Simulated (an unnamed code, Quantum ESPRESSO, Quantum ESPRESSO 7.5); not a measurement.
# Complex bands of TlBr, caesium chloride type, lattice constant set to 4.06 Å

Wanted: the complex band structure of TlBr, caesium chloride type, lattice constant set to 4.06 Å, as for a tunnel barrier.

Method: plane-wave DFT, PBE, PseudoDojo norm-conserving pseudopotentials (cross-check by the unnamed code with PAW datasets), in Quantum ESPRESSO 7.5.

## 1. Set-up

It takes space group Pm-3m (No. 221, cubic). The conventional cell has a = 4.060 Å, b = 4.060 Å, c = 4.060 Å, α = 90.00°, β = 90.00°, γ = 90.00°. Tl has 8 Br at 3.52 Å nearest. Nearest to Br lie 8 Tl at 3.52 Å. Farther neighbours, and contacts between anions beyond the nearest, are not listed.

## 2. Self-consistent run

pwcond needs a cell whose third axis lies along the current and stands perpendicular to the other two.

Contents of scf.in:

```
&control
  prefix = 'scf'
  outdir = './out'
  pseudo_dir = './pseudo'
  calculation = 'scf'
  tprnfor = .true.
/
&system
  ibrav = 0
  nat = 2
  ntyp = 2
  ecutwfc = 54
  ecutrho = 216
  occupations = 'fixed'
  nbnd = 14
/
&electrons
  conv_thr = 1e-09
  mixing_beta = 0.6
  electron_maxstep = 120
/
ATOMIC_SPECIES
  Tl  204.3800  Tl.dojo-sr-pbe-0.4.1-standard.upf
  Br  79.9040  Br.dojo-sr-pbe-0.4.1-standard.upf
CELL_PARAMETERS angstrom
  4.06000000000000 0.00000000000000 0.00000000000000
  0.00000000000000 4.06000000000000 0.00000000000000
  0.00000000000000 0.00000000000000 4.06000000000000
ATOMIC_POSITIONS crystal
  Tl  0.000000000000 0.000000000000 0.000000000000
  Br  0.500000000000 0.500000000000 0.500000000000
K_POINTS automatic
  6 6 6 0 0 0
```

The run is started by

```bash
$ OMP_NUM_THREADS=1 mpirun -n 2 pw.x -nk 2 -in scf.in > scf.out
```

Log:

```text
Program PWSCF v.7.5 starts

     Parallel version (MPI & OpenMP), running on       2 processor cores
     Number of MPI processes:                 2
     Threads/MPI process:                     1

     MPI processes distributed on     1 nodes

     Current dimensions of program PWSCF are:
     Max number of different atomic species (ntypx) = 10
     Max number of k-points (npk) =  40000
     Max angular momentum in pseudopotentials (lmaxx) =  4
     Message from routine setup:
     using ibrav=0 with symmetry is DISCOURAGED, use correct ibrav instead

     K-points division:     npool     =       2
     Subspace diagonalization in iterative solution of the eigenvalue problem:
     a serial algorithm will be used

     G-vector sticks info
     --------------------
     sticks:   dense  smooth     PW     G-vecs:    dense   smooth      PW
     Sum        1005    1005    293                24207    24207    3911

     Using Slab Decomposition

     bravais-lattice index     =            0
     lattice parameter (alat)  =       7.6723  a.u.
     unit-cell volume          =     451.6216 (a.u.)^3
     number of atoms/cell      =            2
     number of atomic types    =            2
     number of electrons       =        20.00
     number of Kohn-Sham states=           14
     kinetic-energy cutoff     =      54.0000  Ry
     charge density cutoff     =     216.0000  Ry
     scf convergence threshold =      1.0E-09
     mixing beta               =       0.6000
     number of iterations used =            8  plain     mixing
     Exchange-correlation= PBE
                           (   1   4   3   4   0   0   0)

     celldm(1)=   7.672288  celldm(2)=   0.000000  celldm(3)=   0.000000
     celldm(4)=   0.000000  celldm(5)=   0.000000  celldm(6)=   0.000000

     crystal axes: (cart. coord. in units of alat)
               a(1) = (   1.000000   0.000000   0.000000 )
               a(2) = (   0.000000   1.000000   0.000000 )
               a(3) = (   0.000000   0.000000   1.000000 )

     reciprocal axes: (cart. coord. in units 2 pi/alat)
               b(1) = (  1.000000  0.000000  0.000000 )
               b(2) = (  0.000000  1.000000  0.000000 )
               b(3) = (  0.000000  0.000000  1.000000 )

     PseudoPot. # 1 for Tl read from file:
     ./pseudo/Tl.dojo-sr-pbe-0.4.1-standard.upf
     Pseudo is Norm-conserving + core correction, Zval = 13.0
     Generated using ONCVPSP code by D. R. Hamann
     Using radial grid of 2032 points,  6 beta functions with:
                l(1) =   0
                l(2) =   0
                l(3) =   1
                l(4) =   1
                l(5) =   2
                l(6) =   2

     PseudoPot. # 2 for Br read from file:
     ./pseudo/Br.dojo-sr-pbe-0.4.1-standard.upf
     Pseudo is Norm-conserving + core correction, Zval =  7.0
     Generated using ONCVPSP code by D. R. Hamann
     Using radial grid of 1098 points,  6 beta functions with:
                l(1) =   0
                l(2) =   0
                l(3) =   1
                l(4) =   1
                l(5) =   2
                l(6) =   2

     atomic species   valence    mass     pseudopotential
     Tl               13.00   204.38000     Tl( 1.00)
     Br                7.00    79.90400     Br( 1.00)

     48 Sym. Ops., with inversion, found

   Cartesian axes

     site n.     atom                  positions (alat units)
         1        Tl     tau(   1) = (   0.0000000   0.0000000   0.0000000  )
         2        Br     tau(   2) = (   0.5000000   0.5000000   0.5000000  )

     number of k points=    20
                       cart. coord. in units 2pi/alat
        k(    1) = (   0.0000000   0.0000000   0.0000000), wk =   0.0092593
        k(    2) = (   0.0000000   0.0000000   0.1666667), wk =   0.0555556
        k(    3) = (   0.0000000   0.0000000   0.3333333), wk =   0.0555556
        k(    4) = (   0.0000000   0.0000000  -0.5000000), wk =   0.0277778
        k(    5) = (   0.0000000   0.1666667   0.1666667), wk =   0.1111111
        k(    6) = (   0.0000000   0.1666667   0.3333333), wk =   0.2222222
        k(    7) = (   0.0000000   0.1666667  -0.5000000), wk =   0.1111111
        k(    8) = (   0.0000000   0.3333333   0.3333333), wk =   0.1111111
        k(    9) = (   0.0000000   0.3333333  -0.5000000), wk =   0.1111111
        k(   10) = (   0.0000000  -0.5000000  -0.5000000), wk =   0.0277778
[...]
k(   20) = (  -0.5000000  -0.5000000  -0.5000000), wk =   0.0092593

     Dense  grid:    24207 G-vectors     FFT dimensions: (  36,  36,  36)

     Estimated max dynamical RAM per process >      27.77 MB

     Estimated total dynamical RAM >      49.63 MB

     Initial potential from superposition of free atoms

     starting charge      19.9950, renormalised to      20.0000
     Starting wfcs are   13 randomized atomic wfcs +    1 random wfcs

     total cpu time spent up to now is        1.5 secs

     per-process dynamical memory:    22.2 Mb

     Self-consistent Calculation

     iteration #  1     ecut=    54.00 Ry     beta= 0.60
     Davidson diagonalization with overlap
     ethr =  1.00E-02,  avg # of iterations =  4.8

     Threshold (ethr) on eigenvalues was too large:
     Diagonalizing with lowered threshold

     Davidson diagonalization with overlap
     ethr =  3.26E-04,  avg # of iterations =  1.4

     total cpu time spent up to now is        3.3 secs

     total energy              =    -153.18244123 Ry
     estimated scf accuracy    <       0.06444449 Ry

     iteration #  2     ecut=    54.00 Ry     beta= 0.60

     total energy              =    -153.20121457 Ry
     estimated scf accuracy    <       0.01281817 Ry

     iteration #  3     ecut=    54.00 Ry     beta= 0.60

     total energy              =    -153.20375499 Ry
     estimated scf accuracy    <       0.00039920 Ry

     iteration #  4     ecut=    54.00 Ry     beta= 0.60

     total energy              =    -153.20380838 Ry
     estimated scf accuracy    <       0.00001798 Ry

     iteration #  5     ecut=    54.00 Ry     beta= 0.60

     total energy              =    -153.20380853 Ry
     estimated scf accuracy    <       0.00000392 Ry

     iteration #  6     ecut=    54.00 Ry     beta= 0.60

     total energy              =    -153.20380914 Ry
     estimated scf accuracy    <       0.00000242 Ry

     iteration #  7     ecut=    54.00 Ry     beta= 0.60

     total energy              =    -153.20380943 Ry
     estimated scf accuracy    <       0.00000004 Ry

     iteration #  8     ecut=    54.00 Ry     beta= 0.60

     End of self-consistent calculation

          k = 0.0000 0.0000 0.0000 (  2969 PWs)   bands (ev):

    -8.8574  -5.4531  -5.4531  -5.3047  -5.3047  -5.3047   0.0250   3.4906
     3.4906   3.4906  11.5608  11.5608  11.5608  11.7144

          k = 0.0000 0.0000 0.1667 (  3014 PWs)   bands (ev):

    -8.8111  -5.4511  -5.4254  -5.3168  -5.3168  -5.3036  -0.1439   3.5917
     3.5917   3.6029   9.6787  11.2486  11.2486  11.8924

          k = 0.0000 0.0000 0.3333 (  3038 PWs)   bands (ev):

    -8.7147  -5.4471  -5.3712  -5.3407  -5.3407  -5.3015  -0.4854   3.8098
     3.8098   4.0518   7.6211  10.6256  10.6256  12.3800

          k = 0.0000 0.0000-0.5000 (  3026 PWs)   bands (ev):

    -8.6644  -5.4451  -5.3525  -5.3525  -5.3450  -5.3004  -0.6552   3.9285
     3.9285   4.5352   6.5487  10.3162  10.3162  12.7858

          k = 0.0000 0.1667 0.1667 (  3029 PWs)   bands (ev):

    -8.7699  -5.4367  -5.4093  -5.3241  -5.3169  -5.3135  -0.1844   3.0717
     3.6758   4.1154   9.1652  10.3171  11.1125  12.6051

          k = 0.0000 0.1667 0.3333 (  3022 PWs)   bands (ev):

    -8.6847  -5.4284  -5.3577  -5.3381  -5.3375  -5.3118  -0.3297   3.0032
     3.8542   4.2703   7.8303  10.0460  10.7727  13.0517

[...]
highest occupied, lowest unoccupied level (ev):     4.5352    6.5487

!    total energy              =    -153.20380944 Ry
     estimated scf accuracy    <          9.9E-10 Ry

     The total energy is the sum of the following terms:
     one-electron contribution =     -34.00048906 Ry
     hartree contribution      =      29.13487647 Ry
     xc contribution           =     -48.69605740 Ry
     ewald contribution        =     -99.64213946 Ry

     convergence has been achieved in   8 iterations

     Forces acting on atoms (cartesian axes, Ry/au):

     atom    1 type  1   force =     0.00000000    0.00000000    0.00000000
     atom    2 type  2   force =     0.00000000    0.00000000    0.00000000

     Total force =     0.000000     Total SCF correction =     0.000000

=------------------------------------------------------------------------------=
   JOB DONE.
=------------------------------------------------------------------------------=
```

Run time: 11 s. Hardware: 2 MPI ranks of Arm Neoverse N1, shared host; peak memory 0.13 GiB.

This step gave:

```
free energy                          : -2084.4440 eV
valence top, on the run's zero       : 4.535 eV
conduction bottom, on the run's zero : 6.549 eV
gap by band count                    : 2.013 eV
```

The run needed 8 iterations to bring the estimated error under 1e-09 Ry.

[end of part 1 of 3]

[Long decimals in the printed logs are rounded to 6 places.]

[Repeated lines of the later SCF iterations (solver, time, negative density, dipole) and banner, clock, host and MPI lines are left out of these logs without a mark at each place.]

[Logs are printed without paths, hosts, clocks, repeated set-up lines and the standing remarks that a program may print on its own settings, such as how far it seeks lower states.]

[Hosts, paths, dates, database ids (printed as entryN), source tags and the programs' standing remarks are cut or masked in the printed files.]

[Maps of the electrostatic potential energy from the unnamed code leave out the sawtooth potential of an applied field or a dipole correction, so their vacuum need not be flat; planar profiles and work functions include it.]
